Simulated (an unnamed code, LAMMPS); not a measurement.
# Glassy 71GeO2-14Al2O3-14SrO (mol %) (66 atoms): from LDA to hybrid functionals, part 3 of 3

What does exact exchange change in glassy 71GeO2-14Al2O3-14SrO (mol %) (66 atoms)?

unnamed code; Kohn-Sham DFT, PBE, PAW (set soft_2), plane waves.

The cell: 15 Ge, 6 Al, 3 Sr and 42 O. The quench rate of 20 K/ps is orders of magnitude faster than experiment. The starting topology of bonds comes from the classical model. Sampling is at Γ alone, for a cell whose shortest periodic width is 10 Å.

So far. Step 6 (Functional LDA): Forces differ from the reference by 198 meV/Å r.m.s., 16 % of their size; the pressure by -8.0 GPa and the gap by -0.11 eV. Step 7 (Functional PBE0): Forces differ from the reference by 199 meV/Å r.m.s., 16 % of their size; the pressure by -5.5 GPa and the gap by +2.4 eV. It took 63 s and 20 cycles; the reference's time can't be set against it, since the two runs asked for unlike analyses.

## (8) Functional PBEsol

PBEsol restores the gradient expansion of exchange for slowly varying densities and usually gives shorter bonds in solids than PBE.

This step: Kohn-Sham DFT, PBEsol, PAW (set soft_2), plane waves (unnamed code).

File input.yaml:

```yaml
crystal:
  lattice:
    - [9.86601, 0.0, 0.0]
    - [0.0, 9.86601, 0.0]
    - [0.0, 0.0, 9.86601]
  atoms:
    [... the 66 atom lines of step 3 ...]
kpoints:
  mp_grid: { grid: [1, 1, 1] }
hamiltonian:
  xc: pbesol
scf:
  occupations: { method: fixed }
output:
  forces: true
  stress: true
  populations: true
  dos:
    method: { smearing: { sigma: 0.08 } }
    de: 0.1
    projected: { site_lists: { Al: [Al], Ge: [Ge], O: [O], Sr: [Sr] } }
  eigenvalues: true
```

Run with:

```
$ dft run input.yaml --threads 4 --pin off --max-ram 8192MiB --backend cpu --events-out ev --progress --plain --runs-dir out
```

Numbers of over 12 decimals in the logs are rounded to 6 here.

Output:

```text
[...]
Crystal: 66 atoms, lattice volume = 960.339 Å³
Basis set: ecut = 420 eV, 18805 PW (Γ), exchange–correlation on 144×144×144 points (8 copies of the dense FFT grid, shifted against one another)
Bands: 321, of which v1, the nominal top of the filled ones, is band 255 counted from 1 (254 counted from 0)
Symmetry: 1 space group operations
[...]
k-points: 1
[...]
SCF iter   1: F=—  HF=-101002.029582 eV  |F-HF|=—  |Δ(HF+E_count)|=         —  Δρ=1.22e-2  dr2=1.14e0  ethr=1.77e-3  ⟨swp⟩=5.0  Hψ=1172  notcnv=0  defer=64
[...]
SCF iter  10: F=—  HF=-101001.721494 eV  |F-HF|=—  |Δ(HF+E_count)|=   2.92e-7  Δρ=3.90e-6  dr2=1.32e-7  ethr=1.96e-11  ⟨swp⟩=15.0  Hψ=1921  notcnv=0
SCF iter  11: F=-101001.721494 eV  HF=-101001.721494 eV  |F-HF|=1.38e-8  |Δ(HF+E_count)|=   1.73e-8  Δρ=1.06e-6  dr2=1.15e-8  ethr=1.96e-11  ⟨swp⟩=4.0  Hψ=908  notcnv=0
SCF 1 converged in 11 iterations: F = -101001.721494 eV  dr2 = 1.15e-8
[...]
SCF converged after 11 iterations
Free energy (F): -101001.721494 eV
[...]
Internal energy: -101001.721494 eV  (E = F + TS)
E sigma→0 (E₀):  -101001.721494 eV
Fermi energy:    5.269411 eV
[...]
Σ components = -101001.721494   (vs F -101001.721494, Δ=0.00e0)
--- Forces (eV/Å), atoms counted from 1 ---
  atom   1  Ge     1.45551566    -1.31902176    -0.13666276
  atom   2  Ge    -2.29781554    -0.45709802     1.44204366
  atom   3  Ge     1.28465309    -0.58840899     3.08475277
  atom   4  Ge     1.25524293    -0.79257043    -2.30926291
[...]
atom  66  O      0.47973160    -2.32496150    -2.63037626
  max |Σ_I F_I| component: 3.12e-5 eV/Å
--- Stress (GPa, compression-positive) ---
        3.260636      -1.356120       1.481923
       -1.356125       2.842881       0.136337
        1.481924       0.136345       3.197367
  P = ⅓ Tr σ = 3.1003 GPa (31.003 kbar)
--- Band table (eV) ---
[...]
--- Löwdin populations: 66 sites ---
  site symbol       q [e]
     0     Ge     12.4087
     1     Ge     12.4882
     2     Ge     12.4052
[...]
65      O      6.7753
  spilling = 0.006461 (of n_electrons = 510.000000)
```

Elapsed: 4.1 s, on 4 threads of AMD EPYC 9R45, shared host; peak memory 1.3 GiB.

Forces differ from the reference by 94 meV/Å r.m.s., 7.7 % of their size; the pressure by -3.8 GPa and the gap by -0.043 eV.

## (9) Functional B3LYP

B3LYP mixes in a fifth of exact exchange at all ranges, with LYP correlation.

This step: Kohn-Sham DFT, B3LYP, PAW (set soft_2), plane waves (unnamed code).

Edit input.yaml of step 8 so:

```diff
@@ -10,3 +10,3 @@
 hamiltonian:
-  xc: pbesol
+  xc: b3lyp
 scf:
```

Output:

```text
[...]
Crystal: 66 atoms, lattice volume = 960.339 Å³
Basis set: ecut = 420 eV, 18805 PW (Γ), exchange–correlation on 144×144×144 points (8 copies of the dense FFT grid, shifted against one another)
Bands: 321, of which v1, the nominal top of the filled ones, is band 255 counted from 1 (254 counted from 0)
Symmetry: 1 space group operations
[...]
k-points: 1
[...]
SCF iter   1: F=—  HF=-102386.442053 eV  |F-HF|=—  |Δ(HF+E_count)|=         —  Δρ=1.37e-2  dr2=1.17e0  ethr=1.77e-3  ⟨swp⟩=10.0  Hψ=1765  notcnv=0
[...]
SCF iter   5: F=—  HF=-102386.127530 eV  |F-HF|=—  |Δ(HF+E_count)|=   1.57e-4  Δρ=4.22e-4  dr2=9.02e-4  ethr=9.47e-7  ⟨swp⟩=4.0  Hψ=776  notcnv=0
SCF iter   6: F=-102386.127624 eV  HF=-102386.127623 eV  |F-HF|=1.87e-6  |Δ(HF+E_count)|=   9.23e-5  Δρ=1.21e-4  dr2=7.87e-5  ethr=1.77e-7  ⟨swp⟩=3.0  Hψ=819  notcnv=0
SCF 1 stopped early in 6 iterations: F = -102386.127624 eV  dr2 = 7.87e-5
[...]
Frozen-core exchange: fock
SCF iter   1: F=—  HF=-102421.902134 eV  |F-HF|=—  |Δ(HF+E_count)|=         —  Δρ=7.84e-3  dr2=3.86e-1  ethr=1.54e-7  ⟨swp⟩=11.0  Hψ=1998  notcnv=0
[...]
SCF iter   5: F=—  HF=-102421.864353 eV  |F-HF|=—  |Δ(HF+E_count)|=   8.43e-4  Δρ=2.36e-4  dr2=3.82e-4  ethr=1.54e-7  ⟨swp⟩=5.0  Hψ=984  notcnv=0
SCF iter   6: F=-102421.864269 eV  HF=-102421.864274 eV  |F-HF|=4.55e-6  |Δ(HF+E_count)|=   7.89e-5  Δρ=4.87e-5  dr2=2.91e-5  ethr=6.67e-8  ⟨swp⟩=3.0  Hψ=736  notcnv=0
SCF 2 stopped early in 6 iterations: F = -102421.864269 eV  dr2 = 2.91e-5
[...]
hybrid outer 1: dexx = +1.498e-1 eV, tail = 4.04e-4 eV
Frozen-core exchange: fock
SCF iter   1: F=—  HF=-102421.864914 eV  |F-HF|=—  |Δ(HF+E_count)|=         —  Δρ=9.02e-5  dr2=7.12e-5  ethr=3.96e-7  ⟨swp⟩=6.0  Hψ=778  notcnv=0
[...]
SCF iter   5: F=—  HF=-102421.864902 eV  |F-HF|=—  |Δ(HF+E_count)|=   3.93e-8  Δρ=2.11e-6  dr2=1.81e-8  ethr=3.70e-11  ⟨swp⟩=4.0  Hψ=772  notcnv=0
SCF iter   6: F=-102421.864902 eV  HF=-102421.864902 eV  |F-HF|=1.86e-9  |Δ(HF+E_count)|=  1.02e-10  Δρ=5.91e-7  dr2=8.27e-9  ethr=3.01e-12 (applied; sched 2.30e-12)  ⟨swp⟩=3.0  Hψ=740  notcnv=0
SCF 3 converged in 6 iterations: F = -102421.864902 eV  dr2 = 8.27e-9
[...]
Free energy (F): -102421.864902 eV
Frozen-core exchange: fock
[...]
Internal energy: -102421.864902 eV  (E = F + TS)
E sigma→0 (E₀):  -102421.864902 eV
Fermi energy:    4.226458 eV
[...]
Σ components = -102421.864902   (vs F -102421.864902, Δ=1.46e-11)
--- Forces (eV/Å), atoms counted from 1 ---
  atom   1  Ge     1.44636705    -1.43131129    -0.14806486
  atom   2  Ge    -2.49271245    -0.46533204     1.41902967
  atom   3  Ge     1.30775775    -0.50604404     3.14285974
  atom   4  Ge     1.20177289    -0.80058291    -2.41260448
[...]
atom  66  O      0.46886535    -2.19154000    -2.48477938
  max |Σ_I F_I| component: 1.03e-4 eV/Å
--- Stress (GPa, compression-positive) ---
        4.136376      -1.398763       1.736158
       -1.398751       3.795104       0.191466
        1.736157       0.191452       4.171275
  P = ⅓ Tr σ = 4.0343 GPa (40.343 kbar)
--- Band table (eV) ---
[...]
--- Löwdin populations: 66 sites ---
  site symbol       q [e]
     0     Ge     12.2951
     1     Ge     12.3764
     2     Ge     12.2948
[...]
65      O      6.8309
  spilling = 0.006180 (of n_electrons = 510.000000)
```

Wall time 55 s (4 threads); peak memory 2.8 GiB; 3.4 min of CPU time.

Forces differ from the reference by 146 meV/Å r.m.s., 12 % of their size; the pressure by -2.8 GPa and the gap by +1.9 eV. It took 55 s and 18 cycles; the reference's time can't be set against it, since the two runs asked for unlike analyses.

## (10) A run with a doubtful setting

A doubtful change is made on purpose, to see how the program answers.

This step: Kohn-Sham DFT, PBE, PAW (set soft_2), localised support functions (low) (unnamed code).

input.yaml, the sections that differ from step 9:

```yaml
hamiltonian:
  xc: pbe
scf:
  occupations: { method: tetrahedron }
  eigensolver: { kind: { support_functions: { accuracy: low } } }
  max_iter: 100
output:
  forces: true
# crystal, kpoints: as in step 9
```

Output:

```text
Error: scf.eigensolver.kind.support_functions with scf.occupations.method: tetrahedron|tetrahedron_uncorrected — tetrahedra are not implemented on support functions; set another scf.occupations.method, or use scf.eigensolver.kind: auto
```

Wall time 0.02 s (4 threads); peak memory 0.046 GiB.

The run ended with an error.

The program's message: “Error: scf.eigensolver.kind.support_functions with scf.occupations.method: tetrahedron|tetrahedron_uncorrected — tetrahedra are not implemented on support functions; set another scf.occupations.method …”

The fault in the input: tetrahedra on support functions (support_functions.accuracy = "low" and scf.occupations.method = "tetrahedron"). The fix is to go back to the occupations of the reference.

## (11) All settings compared

Each row is set against the plane-wave reference (Kohn-Sham DFT, PBE, PAW (set soft_2), plane waves; r.m.s. force component 1.23 eV/Å). Times are for 4 threads of AMD EPYC 9R45, shared host. The reference's time includes grids, which some other runs skip.

| run | Δ force, r.m.s. (meV/Å) | share of r.m.s. force (%) | Δ pressure (GPa) | Δ gap (eV) | cycles | time | host memory (GiB) |
| --- | --- | --- | --- | --- | --- | --- | --- |
| reference | - | - | - | - | 9 | 4 s | 1.3 |
| functional HSE06 | 199 | 16.2 | -5.39 | 1.67 | 20 | 64 s | 2.7 |
| functional r2SCAN (500 eV) | 163 | 13.2 | -5.30 | 0.536 | 10 | 10 s | 2.5 |
| functional LDA | 198 | 16.1 | -8.01 | -0.105 | 11 | 3.7 s | 1.2 |
| functional PBE0 | 199 | 16.2 | -5.46 | 2.43 | 20 | 63 s | 2.7 |
| functional PBEsol | 94.2 | 7.67 | -3.75 | -0.0427 | 11 | 4.1 s | 1.3 |
| functional B3LYP | 146 | 11.9 | -2.82 | 1.94 | 18 | 55 s | 2.8 |

## (12) The reference in detail

The comparisons rest on this run, so its electronic structure is set out here.

Length of the force by element:

| element | coordination | atoms | mean length of the force (eV/Å) | spread | least | most |
| --- | --- | --- | --- | --- | --- | --- |
| Al | all | 6 | 2.04 | 0.567 | 1.35 | 2.85 |
| Ge | all | 15 | 2.19 | 0.742 | 0.847 | 3.60 |
| O | all | 42 | 1.93 | 0.877 | 0.417 | 3.84 |
| Sr | all | 3 | 0.791 | 0.412 | 0.266 | 1.27 |

Löwdin charges by element (they lack the spilled electrons, 0.049 e an atom on average):

| element | coordination | atoms | mean charge (e) | spread | least | most |
| --- | --- | --- | --- | --- | --- | --- |
| Al | all | 6 | 1.32 | 0.0431 | 1.27 | 1.38 |
| Ge | all | 15 | 1.60 | 0.038 | 1.54 | 1.67 |
| O | all | 42 | -0.815 | 0.0466 | -0.935 | -0.750 |
| Sr | all | 3 | 1.83 | 0.0131 | 1.82 | 1.85 |

Density of states as counts of states in windows of 1 eV (from the Fermi level), total and the larger projections:

| from (eV) | to (eV) | total | O p | Ge p | Ge s | O s | Sr p |
| --- | --- | --- | --- | --- | --- | --- | --- |
| -18 | -17 | 24.7 | 0.1 | 2.6 | 0.2 | 15.9 | 4.4 |
| -17 | -16 | 12.4 | 0.1 | 0.1 | 0.0 | 2.6 | 9.1 |
| -16 | -15 | 6.3 | 0.1 | 0.3 | 0.1 | 2.0 | 3.8 |
| -15 | -12 | 0.0 | 0.0 | 0.0 | 0.0 | 0.0 | 0.0 |
| -12 | -11 | 2.0 | 1.2 | 0.1 | 0.6 | 0.1 | 0.0 |
| -11 | -10 | 5.9 | 3.4 | 0.2 | 1.8 | 0.3 | 0.0 |
| -10 | -9 | 8.2 | 5.0 | 0.5 | 1.9 | 0.6 | 0.0 |
| -9 | -8 | 9.5 | 6.1 | 0.8 | 1.6 | 0.6 | 0.0 |
| -8 | -7 | 10.1 | 7.2 | 1.1 | 0.6 | 0.4 | 0.0 |
| -7 | -6 | 28.0 | 21.1 | 4.8 | 0.3 | 0.4 | 0.0 |
| -6 | -5 | 19.2 | 15.0 | 2.1 | 0.2 | 0.5 | 0.0 |
| -5 | -4 | 31.3 | 26.3 | 2.1 | 0.2 | 1.0 | 0.0 |
| -4 | -3 | 44.6 | 40.6 | 1.5 | 0.1 | 0.8 | 0.0 |
| -3 | -2 | 52.0 | 49.2 | 0.8 | 0.1 | 0.5 | 0.0 |
| -2 | -1 | 35.4 | 34.0 | 0.3 | 0.0 | 0.2 | 0.0 |
| -1 | 0 | 4.8 | 4.6 | 0.1 | 0.0 | 0.0 | 0.0 |
| 0 | 1 | 1.1 | 1.1 | 0.0 | 0.0 | 0.0 | 0.0 |
| 1 | 2 | 2.0 | 0.2 | 0.1 | 0.7 | 0.5 | 0.0 |
| 2 | 3 | 1.8 | 0.4 | 0.3 | 0.7 | 0.3 | 0.0 |
| 3 | 4 | 11.0 | 2.1 | 1.5 | 3.6 | 1.7 | 0.0 |
| 4 | 5 | 13.6 | 1.7 | 2.0 | 1.9 | 1.1 | 0.0 |

The curve was stored every 0.10 eV, coarse against its broadening of 0.08 eV, so these counts are rough.

With fixed occupations the program's Fermi level is the highest filled level; weight inside the gap is the broadening of levels at its edges.

Between -26 and -18 eV lie 209 more states.

The levels nearest the highest filled one (over half full), pooled over k-points and spins:

| level less the highest filled one (eV) | occupation |
| --- | --- |
| -1.33 | 2 |
| -1.31 | 2 |
| -1.26 | 2 |
| -0.901 | 2 |
| -0.272 | 2 |
| 0 | 2 |
| 1.40 | 0 |
| 2.92 | 0 |
| 3.21 | 0 |
| 3.47 | 0 |
| 3.67 | 0 |
| 3.78 | 0 |

Electrostatic potential energy in the bc plane at fractional x = 0.412, with atoms of Ge and Al and Sr and O within 0.2 Å of it. With pseudopotentials it is smooth inside the atoms' cores, unlike the true potential.

Ten even steps from '0' (-49 eV) to '9' (11 eV), each cell a mean:
```
9998888999999985434789999999
8999999999999974323676798767
7899999999999986434621376666
6899999999999998767731366787
6899999999999999888976786676
8999999999999999999999987667
8999999999999999988888998745
5999999999999999886456898411
5778999999999999862002788511
5445899999999999850000689866
4224677999999999862003789987
4224644799998557987557899997
6446766899995114898888999998
5788999988886215999999999853
2799999987788768899889999720
5899999988888876787336877632
8999999998546754464113643467
9999999996103654466335421258
9988778997214776688888532358
9875235899778988899998754578
9850001689999999999999988889
9840000589999999999999999999
9862003789999999989999999999
9987567899999998767899999999
```
Columns run along b (9.9 Å; values clipped at the 3rd and 97th percentile), rows up along c (9.9 Å). Atoms in or near the plane, at fractional coordinates: Ge at (0.86, 0.25), Al at (0.93, 0.84), Sr at (0.17, 0.10), O at (0.95, 0.66), O at (0.71, 0.30), O at (0.76, 0.86), O at (0.97, 0.38), O at (0.49, 0.46), O at (0.39, 0.25).

Valence density in the bc plane at fractional x = 0.412, with atoms of Ge and Al and Sr and O within 0.2 Å of it. It is the smooth field of the valence electrons, not physical close to the nuclei.

Ten steps, logarithmic in the rise over the least value, from '0' (0 e/Å³) to '9' (24 e/Å³), each cell a mean:
```
0000000000000012453111100000
1111000000000113674334321000
1111000000000112453456631000
1111000000000011122366631000
1100000000000000001234421000
1000000000000000000111111122
3100000000000000000111002355
4200000000000000012332112576
4211000000000000024554212566
3442111100000000135554211344
4775333210001121124554200112
4774355320013453212332100011
3332344311124675210110000123
4311122211124665210110001255
6310000111112343211232101467
5310000011222222224554212356
2100000013454234335665345433
1000000014675334324554479731
0001111014665322212222379731
1013443112343111111111134321
1134554210111001221000012222
1135455310000001221000001221
0124554200000001221000000111
0012332100000001221100000000
```
Columns run along b (9.9 Å), rows up along c (9.9 Å). Atoms in or near the plane, at fractional coordinates: Ge at (0.86, 0.25), Al at (0.93, 0.84), Sr at (0.17, 0.10), O at (0.95, 0.66), O at (0.71, 0.30), O at (0.76, 0.86), O at (0.97, 0.38), O at (0.49, 0.46), O at (0.39, 0.25).

Mean Löwdin charges: Al +1.32, Ge +1.60, O -0.82, Sr +1.83 e (they miss 0.63 % of the electrons, so they add up to more than the cell's charge). The largest share in the top eV of filled states is O p (97 % of the projected weight), and in the lowest eV of empty states Ge s (37 % of the projected weight).

## (13) Local order

Bonds and neighbours are counted at the geometry of the runs.

Density 3.78 g/cm³, 14.55 Å³ an atom.

Pair distribution functions g(r), in bins of 0.2 Å:

| r (Å) | total | O-O | O-Ge | O-Al | O-Sr | Ge-Ge | Ge-Al |
| --- | --- | --- | --- | --- | --- | --- | --- |
| 1.60 | 1.31 | 0.00 | 3.69 | 2.16 | 0.00 | 0.00 | 0.00 |
| 1.80 | 3.39 | 0.00 | 8.28 | 8.56 | 0.00 | 0.00 | 0.00 |
| 2.00 | 0.23 | 0.00 | 0.48 | 0.80 | 0.00 | 0.00 | 0.00 |
| 2.20 | 0.04 | 0.00 | 0.00 | 0.34 | 0.00 | 0.00 | 0.00 |
| 2.40 | 0.12 | 0.15 | 0.11 | 0.00 | 0.49 | 0.00 | 0.00 |
| 2.60 | 0.92 | 1.64 | 0.00 | 0.23 | 3.13 | 0.00 | 0.00 |
| 2.80 | 1.94 | 4.29 | 0.07 | 0.00 | 2.67 | 0.43 | 0.00 |
| 3.00 | 0.92 | 1.50 | 0.13 | 0.83 | 1.02 | 0.00 | 1.88 |
| 3.20 | 0.87 | 0.98 | 0.35 | 0.31 | 1.21 | 1.94 | 3.25 |
| 3.40 | 0.99 | 0.53 | 0.43 | 1.56 | 0.52 | 3.53 | 3.35 |
| 3.60 | 0.63 | 0.53 | 0.61 | 0.70 | 0.46 | 0.79 | 0.32 |
| 3.80 | 1.03 | 0.51 | 1.64 | 1.14 | 1.69 | 0.46 | 0.85 |
| 4.00 | 0.80 | 0.49 | 1.33 | 1.23 | 0.57 | 0.20 | 0.26 |
| 4.20 | 1.21 | 0.68 | 1.81 | 2.06 | 0.70 | 0.58 | 0.24 |
| 4.40 | 1.21 | 0.87 | 1.76 | 1.48 | 1.25 | 0.72 | 0.88 |
| 4.60 | 1.07 | 0.90 | 1.25 | 1.29 | 0.85 | 0.80 | 1.43 |
| 4.80 | 0.97 | 1.12 | 0.77 | 0.72 | 1.47 | 1.19 | 0.92 |

A closer look about O66, which bears the longest force: 12 atoms, nearest first, numbered in the order of the input, with positions taken from that point.

| atom | x | y | z | distance (Å) | Löwdin charge (e) | Fx | Fy | Fz (eV/Å) |
| --- | --- | --- | --- | --- | --- | --- | --- | --- |
| O66 | 0.00 | 0.00 | 0.00 | 0.00 | -0.79 | 0.46 | -2.47 | -2.90 |
| Ge15 | -0.70 | 1.56 | 0.32 | 1.74 | 1.57 | 0.34 | 0.20 | 0.75 |
| Ge13 | 0.94 | -0.47 | 1.45 | 1.79 | 1.58 | -1.30 | -0.83 | 0.95 |
| O55 | -0.12 | 1.01 | 2.07 | 2.31 | -0.89 | -0.62 | 0.66 | 0.91 |
| O57 | 1.81 | -1.86 | 0.35 | 2.62 | -0.82 | -1.12 | 0.37 | -0.12 |
| Sr24 | -0.08 | -2.24 | -1.41 | 2.65 | 1.85 | -0.09 | 0.17 | 0.19 |
| O40 | -0.91 | 2.04 | -1.44 | 2.66 | -0.78 | -0.82 | -0.01 | -0.36 |
| O44 | 2.40 | 0.26 | 1.89 | 3.07 | -0.76 | 2.73 | 0.71 | 0.18 |
| O28 | 0.44 | -1.79 | 2.53 | 3.13 | -0.77 | 0.98 | 1.29 | 0.92 |
| O33 | 0.08 | 3.10 | 0.57 | 3.16 | -0.81 | 1.90 | -0.71 | 2.23 |
| O51 | -2.91 | -0.77 | 1.18 | 3.23 | -0.81 | 1.23 | 1.52 | 3.03 |
| O26 | -2.38 | 2.05 | 0.94 | 3.28 | -0.80 | -0.23 | -0.77 | 0.81 |

## (14) Summary of results

```yaml
free_energy_per_atom: -1547.4756 eV/atom
pressure: 6.855 GPa
r_m_s_force_component: 1.228 eV/Å
spacing_of_highest_filled_and_lowest_empty_level: 1.396 eV
wall_time_of_the_7_dft_runs: 3.4 min
```

In words: In order of size, the gap is 1.29 eV (LDA), 1.35 eV (PBEsol), 1.40 eV (PBE), 1.93 eV (r2SCAN), 3.06 eV (HSE06), 3.33 eV (B3LYP) and 3.82 eV (PBE0). Among the changes of functional, dispersion, potentials or spin set against this reference, functional PBE0 moves the forces most, by 199 meV/Å r.m.s. (16 %). The gap changes by +1.67 eV with HSE06.

Filled and empty levels are parted by 1.40 eV (at Γ alone); a semilocal functional tends to put such gaps too low. In a disordered cell it changes from sample to sample, and tail or defect levels can set it.

What to keep in mind: The force components of 1.2 eV/Å r.m.s. reflect the temperature of the frame as well as the gap between the generating potential and DFT. The pressure of 6.9 GPa is that of one thermal frame, in which the classical model's bond lengths enter as well as the volume, without the kinetic term.

[Logs are printed without paths, hosts, clocks, repeated set-up lines and the standing remarks that a program may print on its own settings, such as how far it seeks lower states.]

[Hosts, paths, dates, database ids (printed as entryN), source tags and the programs' standing remarks are cut or masked in the printed files.]
